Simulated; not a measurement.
# Pulling apart: C2, between Pt (111) faces with pyramids, part 2 of 6

Aim: conductance and force as the electrodes are drawn apart.

DFT PBE, plane waves, PAW; relaxation of a junction, electrodes held but for their tips (the session's first sound run).

So far. Step 2 (Relaxing the junction, displacement 0 Å): The largest force component on a free atom ends at 0.002 eV/Å, under the limit of 0.05. The apex atoms end 5.17 Å apart, and their nearest bridge atoms lie at 1.93 Å (Pt–C) and 1.93 Å (Pt–C).

## Step 3: Transmission, displacement 0 Å

This step: DFT PBE, plane waves, PAW; transmission of a junction between electrodes.

The cell is now read as a scatterer between two semi-infinite leads, named by two sites one period apart. The scattering states in its self-consistent potential are matched to the leads' states at each energy. A mesh across the current samples the surface zone of the faces.

input.yaml

```yaml
crystal:
  lattice:
    - [8.4216417639, 0.0, 0.0]
    - [4.210820882, 7.2933557091, 0.0]
    - [0.0, 0.0, 25.5858338385]
  atoms:
    - { symbol: Pt, position: [0.722222222, 0.722222222, 0.0] }
    - { symbol: Pt, position: [0.722222222, 0.055555556, 0.0] }
    - { symbol: Pt, position: [0.722222222, 0.388888889, 0.0] }
    - { symbol: Pt, position: [0.055555556, 0.722222222, 0.0] }
    - { symbol: Pt, position: [0.0555555557, 0.0555555557, 0.0] }
    - { symbol: Pt, position: [0.0555555557, 0.3888888887, 0.0] }
    - { symbol: Pt, position: [0.388888889, 0.722222222, 0.0] }
    - { symbol: Pt, position: [0.3888888887, 0.0555555557, 0.0] }
    - { symbol: Pt, position: [0.388888889, 0.388888889, 0.0] }
    - { symbol: Pt, position: [0.8333333333, 0.8333333333, 0.08958397] }
    - { symbol: Pt, position: [0.833333333, 0.166666667, 0.08958397] }
    - { symbol: Pt, position: [0.833333333, 0.5, 0.08958397] }
    - { symbol: Pt, position: [0.166666667, 0.833333333, 0.08958397] }
    - { symbol: Pt, position: [0.1666666667, 0.1666666667, 0.08958397] }
    - { symbol: Pt, position: [0.166666667, 0.5, 0.08958397] }
    - { symbol: Pt, position: [0.5, 0.833333333, 0.08958397] }
    - { symbol: Pt, position: [0.5, 0.166666667, 0.08958397] }
    - { symbol: Pt, position: [0.5, 0.5, 0.08958397] }
    - { symbol: Pt, position: [0.9444444443, 0.9444444443, 0.17916794] }
    - { symbol: Pt, position: [0.944444444, 0.277777778, 0.17916794] }
    - { symbol: Pt, position: [0.9444444443, 0.6111111113, 0.17916794] }
    - { symbol: Pt, position: [0.277777778, 0.944444444, 0.17916794] }
    - { symbol: Pt, position: [0.277777778, 0.277777778, 0.17916794] }
    - { symbol: Pt, position: [0.277777778, 0.611111111, 0.17916794] }
    - { symbol: Pt, position: [0.6111111113, 0.9444444443, 0.17916794] }
    - { symbol: Pt, position: [0.611111111, 0.277777778, 0.17916794] }
    - { symbol: Pt, position: [0.611111111, 0.611111111, 0.17916794] }
    - { symbol: Pt, position: [0.3942322121, 0.3942322121, 0.2654475317] }
    - { symbol: Pt, position: [0.7115355757, 0.3942322121, 0.2654475317] }
    - { symbol: Pt, position: [0.3942322121, 0.7115355757, 0.2654475317] }
    - { symbol: Pt, position: [0.5, 0.5, 0.3541203661] }
    - { symbol: C, position: [0.5, 0.5, 0.4295616586] }
    - { symbol: C, position: [0.5, 0.5, 0.4808543714] }
    - { symbol: Pt, position: [0.5, 0.5, 0.5562956639] }
    - { symbol: Pt, position: [0.6057677879, 0.6057677879, 0.6449684983] }
    - { symbol: Pt, position: [0.2884644243, 0.6057677879, 0.6449684983] }
    - { symbol: Pt, position: [0.6057677879, 0.2884644243, 0.6449684983] }
    - { symbol: Pt, position: [0.388888889, 0.388888889, 0.73124809] }
    - { symbol: Pt, position: [0.388888889, 0.722222222, 0.73124809] }
    - { symbol: Pt, position: [0.3888888887, 0.0555555557, 0.73124809] }
    - { symbol: Pt, position: [0.722222222, 0.388888889, 0.73124809] }
    - { symbol: Pt, position: [0.722222222, 0.722222222, 0.73124809] }
    - { symbol: Pt, position: [0.722222222, 0.055555556, 0.73124809] }
    - { symbol: Pt, position: [0.0555555557, 0.3888888887, 0.73124809] }
    - { symbol: Pt, position: [0.055555556, 0.722222222, 0.73124809] }
    - { symbol: Pt, position: [0.0555555557, 0.0555555557, 0.73124809] }
    - { symbol: Pt, position: [0.5, 0.5, 0.82083206] }
    - { symbol: Pt, position: [0.5, 0.833333333, 0.82083206] }
    - { symbol: Pt, position: [0.5, 0.166666667, 0.82083206] }
    - { symbol: Pt, position: [0.833333333, 0.5, 0.82083206] }
    - { symbol: Pt, position: [0.8333333333, 0.8333333333, 0.82083206] }
    - { symbol: Pt, position: [0.833333333, 0.166666667, 0.82083206] }
    - { symbol: Pt, position: [0.166666667, 0.5, 0.82083206] }
    - { symbol: Pt, position: [0.166666667, 0.833333333, 0.82083206] }
    - { symbol: Pt, position: [0.1666666667, 0.1666666667, 0.82083206] }
    - { symbol: Pt, position: [0.611111111, 0.611111111, 0.91041603] }
    - { symbol: Pt, position: [0.6111111113, 0.9444444443, 0.91041603] }
    - { symbol: Pt, position: [0.611111111, 0.277777778, 0.91041603] }
    - { symbol: Pt, position: [0.9444444443, 0.6111111113, 0.91041603] }
    - { symbol: Pt, position: [0.9444444443, 0.9444444443, 0.91041603] }
    - { symbol: Pt, position: [0.944444444, 0.277777778, 0.91041603] }
    - { symbol: Pt, position: [0.277777778, 0.611111111, 0.91041603] }
    - { symbol: Pt, position: [0.277777778, 0.944444444, 0.91041603] }
    - { symbol: Pt, position: [0.277777778, 0.277777778, 0.91041603] }
kpoints:
  mp_grid: { grid: [4, 4, 1] }
scf:
  occupations: { method: fermi_dirac, width: 0.1 }
hamiltonian:
  xc: pbe
output:
  transmission:
    leads: [[55, 0]]
    e_range: [-0.42, 0.42]
    de: 0.035
    kmesh: [4, 4]
  write_potential: true
  write_density: true
  volumetric_format: npy
```

Started as:

```sh
$ dft run input.yaml --threads 8 --pin off --max-ram 49152MiB --backend cuda --events-out ev --progress --plain --runs-dir out
```

Numbers of over 12 decimals in the logs are rounded to 6 here.

What it wrote:

```text
[...]
GPU FFT provider: cuFFT
GPU libraries: cuBLAS 13.8.2, cuFFT 12.4.0, cuSOLVER 12.3.4
Crystal: 64 atoms, lattice volume = 1571.534 Å³
Basis set: ecut = 420 eV, 30679 PW (Γ)
Bands: 675, of which v1, the nominal top of the filled ones, is band 562 counted from 1 (561 counted from 0)
Symmetry: 12 space group operations
[...]
k-points: 4 of 16
[...]
GPU buffer pool allocated for 648000 grid points (all kernels)
[...]
SCF iter   1: F=—  HF=-776910.928461 eV  |F-HF|=—  |Δ(HF+E_count)|=         —  Δρ=1.93e-2  dr2=1.23e2  ethr=1.77e-3  ⟨swp⟩=6.2  Hψ=9793  notcnv=0  defer=165
[...]
SCF iter  13: F=-776910.068913 eV  HF=-776910.068913 eV  |F-HF|=2.61e-8  |Δ(HF+E_count)|=   2.68e-9  Δρ=8.74e-7  dr2=2.80e-8  ethr=8.90e-12  ⟨swp⟩=13.2  Hψ=9140  notcnv=0
SCF 1 converged in 13 iterations: F = -776910.068913 eV  dr2 = 2.80e-8
[...]
transmission: 23 of 176 steps passed
transmission: 38 of 176 steps passed
[...]
transmission: 176 of 176 steps passed
WARN: The output density's exchange-correlation potential varies sharply where the density is thin. Do not read a vacuum level from v_tot or v_xc, or from such a field of the output density. On a cell that repeats whose density bears no net charge and no dipole along the vacuum's axis use v_es (v_loc + v_h of the components); under efield.dipole_correction with no amplitude use v_es + v_field, which holds any externa [...]
SCF converged after 13 iterations
Free energy (F): -776910.068913 eV
[...]
Internal energy: -776906.380545 eV  (E = F + TS)
E sigma→0 (E₀):  -776908.224729 eV
Entropy (-TS):   -3.688368 eV (-57.631 meV/atom)
Fermi energy:    11.620860 eV
[...]
--- Band table (eV) ---
  k-point 0: bands = [... 558 lower, 11.2578, 11.2969, 11.2969, 11.3303, 11.3482, 11.3482, 11.3669, 11.3669, ... 109 higher]
  k-point 1: bands = [... 558 lower, 11.5141, 11.5238, 11.5259, 11.5415, 11.5578, 11.5776, 11.5878, 11.6055, ... 109 higher]
  k-point 2: bands = [... 558 lower, 11.6215, 11.6502, 11.6575, 11.6629, 11.6830, 11.7170, 11.7403, 11.7526, ... 109 higher]
  k-point 3: bands = [... 558 lower, 11.5779, 11.5864, 11.6181, 11.6769, 11.6808, 11.7121, 11.7143, 11.7284, ... 109 higher]
--- Transmission ---
  basis      : 547 plane waves across, 44 finite elements along
  points     : 4, standing for a mesh of 4 x 4
  on the GPU : 4 of these points
  filling    : by the input's occupations and mesh, since the crystals that have channels conduct as metals do. If one of these is a semiconductor, that mesh has misplaced its level
  energies   : 25 from -0.420000 to 0.420000 eV about the Fermi level, 0.035000 eV apart; the leads are filled to 0.000000 eV, and channels, transmission and decay are at 0.000000 eV
  crystal 0  : Pt9, at the sites [55, 0], period 2.2921 Å, over 13.75 Å; its Hamiltonian steps by up to 62.9 meV: too much for a lead, lay more layers or, if its atoms are ordered, name the step of that order
    offset         : up to 0.0000 Å between an atom of the period and one for which it stands
    filled         : 29.6 meV over the level at which it is neutral
    channels       : 1.456250e1 a spin
    conductance    : 1.8445e15 S/m² at 300 K; may be off by some 0.7 % by where its bands' edges are placed, 15.1 % from the k-mesh, 6.1 % from the distance to neutral
  junction   : crystal 0 to crystal 0, -0.45 to 22.85 Å
    transmission   : 6.137789e-1 a spin
    conductance    : 9.6162e13 S/m² at 300 K (8.7422e13 on every other point, 9.4298e13 on every other energy)
    error estimate : 1.9 % from the energy spacing and 102.3 % from band edges of the leads and from resonances (wavevectors taken as independent; lower de), 57.7 % from the k-mesh, 94.1 % from the steps of its leads' Hamiltonians or their offsets (lay more layers), 3.2 % from the distance to neutral
    resistance     : 9.8493e-3 Ω µm² beyond half of each lead's own
```

The job ended after 3.7 min (1 × NVIDIA H100 80GB HBM3 with 8 threads of AMD EPYC 7R13 (Zen 3), shared host; peak memory 4.2 GiB).

This step gave:

```
energy at zero smearing                                      : -776908.2247 eV
transmission at the energy nearest the Fermi level, one spin : 0.6138
step of the lead's Hamiltonian                               : 62.9 meV
conductance of the junction                                  : 0.7623 G₀
conductance of the bulk lead, a 3×3 cell, mean over the mesh : 14.62 G₀
channels of the bulk lead, one spin, mean over the mesh      : 14.56
```

Table of transmission, one spin by energy, zero at the Fermi level:

energy (eV), transmission, one spin and a bar from the least value:
```
   -0.420       1.42 ###################
   -0.385       1.59 #######################
   -0.350       1.83 ############################
   -0.315       1.94 ##############################
   -0.280       1.74 ##########################
   -0.245       1.54 ######################
   -0.210       1.41 ###################
   -0.175       1.36 ##################
   -0.140       1.23 ################
   -0.105       1.00 ###########
   -0.070       0.97 ##########
   -0.035       0.70 #####
    0.000       0.61 ###
    0.035       0.76 ######
    0.070       0.96 ##########
    0.105       1.27 ################
    0.140       1.62 ########################
    0.175       1.90 #############################
    0.210       1.41 ###################
    0.245       0.99 ###########
    0.280       0.79 #######
    0.315       0.66 ####
    0.350       0.57 ##
    0.385       0.51 #
    0.420       0.46
```

The open channels of the lead, one spin by energy, zero at the Fermi level:

```csv
energy (eV),"open channels of the lead, one spin"
-0.420,15.8
-0.385,15.8
-0.350,17
-0.315,17
-0.280,17.4
-0.245,17
-0.210,17.8
-0.175,18.5
-0.140,17.8
-0.105,15.9
-0.070,16.6
-0.035,15.9
0.000,14.6
0.035,12.9
0.070,12.2
0.105,11.8
0.140,11.1
0.175,11.1
0.210,9.56
0.245,8.06
0.280,8.06
0.315,7.69
0.350,8.44
0.385,9.19
0.420,9.19
```

The planar mean of the electrostatic potential energy, less the Fermi level oscillates, so the rows of the table below give means over windows of 2.42 Å about each position, cut where the curve ends. Its maxima inside the range that stand out by 2 % of the span (Å: eV): 1.1: -0.0760, 3.4: 0.0132, 5.8: 1.96, 8.1: 4.40, 10.2: 5.51, 11.7: 5.46, 13.1: 5.51, 15.2: 4.39, 17.5: 1.94, 19.9: -0.0273, 22.2: -0.0940, 24.4: -0.0853. Its minima: 2.3: -23.6, 4.5: -23.4, 6.8: -4.04, 9.1: 2.69, 10.9: 4.51, 12.4: 4.52, 14.2: 2.68, 16.5: -4.05, 18.8: -23.3, 21.0: -23.5, 23.3: -23.6.

The planar mean of the electrostatic potential energy, less the Fermi level by z; means over each step:

```csv
z (Å),"planar mean of the electrostatic potential energy, less the Fermi level (eV)"
1.21,-12.2
3.63,-12.0
6.05,-3.81
8.47,3.08
10.89,5.04
13.31,4.28
15.73,0.756
18.15,-9.80
20.57,-11.3
22.99,-11.1
25.41,-8.20
```

By hand: the program gives 9.6162 × 10^13 S/m² over the cell's cross-section of 61.42 Å² = 6.142 × 10^-19 m², so one cell conducts 5.906 × 10^-5 S. Divided by G0 = 2e²/h = 7.748 × 10^-5 S this is 0.762 G0, a resistance of 16.9 kΩ.

The conductance is 0.762 G₀; the transmission at the nearest energy alone would give 0.614 G₀, so T(E) varies within the thermal window. The lead's Hamiltonian steps by 62.9 meV, which the program calls too much for a lead. The largest term of the program's error estimate is 102 %, from band edges of the leads and from resonances.

## Step 4: Relaxing the junction, displacement 0.3 Å

This step: DFT PBE, plane waves, PAW; relaxation of a junction, electrodes held but for their tips.

The electrodes are moved to a displacement of 0.3 Å, starting from the last relaxed geometry, with the added length put in thirds behind each tip atom and into one gap between the tips; the free atoms then relax.

The cell differs from the one that the last finished run ended in (c 25.586 → 25.886 Å).

input.yaml

```yaml
crystal:
  lattice:
    - [8.4216417639, 0.0, 0.0]
    - [4.210820882, 7.2933557091, 0.0]
    - [0.0, 0.0, 25.8858338385]
  atoms:
    - { symbol: Pt, position: [0.722222222, 0.722222222, 0.0] }
    - { symbol: Pt, position: [0.722222222, 0.055555556, 0.0] }
    - { symbol: Pt, position: [0.722222222, 0.388888889, 0.0] }
    - { symbol: Pt, position: [0.055555556, 0.722222222, 0.0] }
    - { symbol: Pt, position: [0.055555556, 0.055555556, 0.0] }
    - { symbol: Pt, position: [0.055555556, 0.388888889, 0.0] }
    - { symbol: Pt, position: [0.388888889, 0.722222222, 0.0] }
    - { symbol: Pt, position: [0.388888889, 0.055555556, 0.0] }
    - { symbol: Pt, position: [0.388888889, 0.388888889, 0.0] }
    - { symbol: Pt, position: [0.833333333, 0.833333333, 0.08854575] }
    - { symbol: Pt, position: [0.833333333, 0.166666667, 0.08854575] }
    - { symbol: Pt, position: [0.833333333, 0.5, 0.08854575] }
    - { symbol: Pt, position: [0.166666667, 0.833333333, 0.08854575] }
    - { symbol: Pt, position: [0.166666667, 0.166666667, 0.08854575] }
    - { symbol: Pt, position: [0.166666667, 0.5, 0.08854575] }
    - { symbol: Pt, position: [0.5, 0.833333333, 0.08854575] }
    - { symbol: Pt, position: [0.5, 0.166666667, 0.08854575] }
    - { symbol: Pt, position: [0.5, 0.5, 0.08854575] }
    - { symbol: Pt, position: [0.944444444, 0.944444444, 0.1770915] }
    - { symbol: Pt, position: [0.944444444, 0.277777778, 0.1770915] }
    - { symbol: Pt, position: [0.944444444, 0.611111111, 0.1770915] }
    - { symbol: Pt, position: [0.277777778, 0.944444444, 0.1770915] }
    - { symbol: Pt, position: [0.277777778, 0.277777778, 0.1770915] }
    - { symbol: Pt, position: [0.277777778, 0.611111111, 0.1770915] }
    - { symbol: Pt, position: [0.611111111, 0.944444444, 0.1770915] }
    - { symbol: Pt, position: [0.611111111, 0.277777778, 0.1770915] }
    - { symbol: Pt, position: [0.611111111, 0.611111111, 0.1770915] }
    - { symbol: Pt, position: [0.394232212, 0.394232212, 0.262371167] }
    - { symbol: Pt, position: [0.711535576, 0.394232212, 0.262371167] }
    - { symbol: Pt, position: [0.394232212, 0.711535576, 0.262371167] }
    - { symbol: Pt, position: [0.5, 0.5, 0.353879458] }
    - { symbol: C, position: [0.5, 0.5, 0.428446435] }
    - { symbol: C, position: [0.5, 0.5, 0.483007815] }
    - { symbol: Pt, position: [0.5, 0.5, 0.557574792] }
    - { symbol: Pt, position: [0.605767788, 0.605767788, 0.649083083] }
    - { symbol: Pt, position: [0.288464424, 0.605767788, 0.649083083] }
    - { symbol: Pt, position: [0.605767788, 0.288464424, 0.649083083] }
    - { symbol: Pt, position: [0.388888889, 0.388888889, 0.73436275] }
    - { symbol: Pt, position: [0.388888889, 0.722222222, 0.73436275] }
    - { symbol: Pt, position: [0.388888889, 0.055555556, 0.73436275] }
    - { symbol: Pt, position: [0.722222222, 0.388888889, 0.73436275] }
    - { symbol: Pt, position: [0.722222222, 0.722222222, 0.73436275] }
    - { symbol: Pt, position: [0.722222222, 0.055555556, 0.73436275] }
    - { symbol: Pt, position: [0.055555556, 0.388888889, 0.73436275] }
    - { symbol: Pt, position: [0.055555556, 0.722222222, 0.73436275] }
    - { symbol: Pt, position: [0.055555556, 0.055555556, 0.73436275] }
    - { symbol: Pt, position: [0.5, 0.5, 0.8229085] }
    - { symbol: Pt, position: [0.5, 0.833333333, 0.8229085] }
    - { symbol: Pt, position: [0.5, 0.166666667, 0.8229085] }
    - { symbol: Pt, position: [0.833333333, 0.5, 0.8229085] }
    - { symbol: Pt, position: [0.833333333, 0.833333333, 0.8229085] }
    - { symbol: Pt, position: [0.833333333, 0.166666667, 0.8229085] }
    - { symbol: Pt, position: [0.166666667, 0.5, 0.8229085] }
    - { symbol: Pt, position: [0.166666667, 0.833333333, 0.8229085] }
    - { symbol: Pt, position: [0.166666667, 0.166666667, 0.8229085] }
    - { symbol: Pt, position: [0.611111111, 0.611111111, 0.91145425] }
    - { symbol: Pt, position: [0.611111111, 0.944444444, 0.91145425] }
    - { symbol: Pt, position: [0.611111111, 0.277777778, 0.91145425] }
    - { symbol: Pt, position: [0.944444444, 0.611111111, 0.91145425] }
    - { symbol: Pt, position: [0.944444444, 0.944444444, 0.91145425] }
    - { symbol: Pt, position: [0.944444444, 0.277777778, 0.91145425] }
    - { symbol: Pt, position: [0.277777778, 0.611111111, 0.91145425] }
    - { symbol: Pt, position: [0.277777778, 0.944444444, 0.91145425] }
    - { symbol: Pt, position: [0.277777778, 0.277777778, 0.91145425] }
kpoints:
  mp_grid: { grid: [2, 2, 1] }
scf:
  occupations: { method: fermi_dirac, width: 0.1 }
hamiltonian:
  xc: pbe
relax:
  constraints:
    - { sites: [0, 1, 2, 3, 4, 5, 6, 7, 8, 9, 10, 11, 12, 13, 14, 15, 16, 17, 18, 19, 20, 21, 22, 23, 24, 25, 26, 37, 38, 39, 40, 41, 42, 43, 44, 45, 46, 47, 48, 49, 50, 51, 52, 53, 54, 55, 56, 57, 58, 59, 60, 61, 62, 63] }
  f_tol: 0.05
  max_steps: 45
```

What it wrote:

```text
[...]
GPU FFT provider: cuFFT
GPU libraries: cuBLAS 13.8.2, cuFFT 12.4.0, cuSOLVER 12.3.4
Crystal: 64 atoms, lattice volume = 1589.960 Å³
Basis set: ecut = 420 eV, 30969 PW (Γ), exchange–correlation on 120×120×360 points (8 copies of the dense FFT grid, shifted against one another)
Bands: 675, of which v1, the nominal top of the filled ones, is band 562 counted from 1 (561 counted from 0)
Symmetry: 12 space group operations
[...]
- { symbol: Pt, position: [0.388889, 0.722222, 0.0] }
    - { symbol: Pt, position: [0.388889, 0.055556, 0.0] }
[...]
- { symbol: C, position: [0.5, 0.5, 0.430232] }
    - { symbol: C, position: [0.5, 0.5, 0.481223] }
[...]
- { symbol: Pt, position: [0.944444444, 0.277778, 0.911454] }
    - { symbol: Pt, position: [0.277778, 0.611111111, 0.911454] }
    - { symbol: Pt, position: [0.277778, 0.944444, 0.911454] }
    - { symbol: Pt, position: [0.277778, 0.277778, 0.911454] }
[key lines of the parts left out:]
SCF converged after 8 iterations
Free energy (F): -776911.585411 eV
Fermi energy:    11.389486 eV
```

Run time: 6.6 s. Hardware: 1 × NVIDIA H100 80GB HBM3 with 8 threads; peak memory 1.4 GiB.

Step by step:

```csv
step,energy less that of the first step (eV),largest force component (eV/Å)
1,0.0000,2.9253
2,-0.1239,1.6605
3,-0.1559,0.2924
4,-0.1634,0.0744
5,-0.1639,0.0094
```

The run keeps the 12 symmetry operations that it works with, so distortions that break them were not tested.

The atoms that moved most (Å):

| atom | dx | dy | dz | length |
| --- | --- | --- | --- | --- |
| C33 | 0.000 | 0.000 | -0.046 | 0.046 |
| C32 | 0.000 | 0.000 | 0.046 | 0.046 |
| Pt35 | -0.006 | -0.004 | -0.023 | 0.024 |
| Pt37 | 0.000 | 0.007 | -0.023 | 0.024 |
| Pt36 | 0.006 | -0.004 | -0.023 | 0.024 |
| Pt29 | -0.006 | 0.004 | 0.023 | 0.024 |
| Pt28 | 0.006 | 0.004 | 0.023 | 0.024 |
| Pt30 | 0.000 | -0.007 | 0.023 | 0.024 |

By hand: the energy changes by +0.7314 eV over 0.30 Å, a mean force of 2.438 eV/Å × 1.602 = 3.91 nN, on the relaxations' thin mesh.

The largest force component on a free atom ends at 0.009 eV/Å, under the limit of 0.05. The apex atoms end 5.24 Å apart, and their nearest bridge atoms lie at 1.96 Å (Pt–C) and 1.96 Å (Pt–C).

(Part 2 of 6 ends here.)

[Logs are printed without paths, hosts, clocks, repeated set-up lines and the standing remarks that a program may print on its own settings, such as how far it seeks lower states.]

[Hosts, paths, dates, database ids (printed as entryN), source tags and the programs' standing remarks are cut or masked in the printed files.]
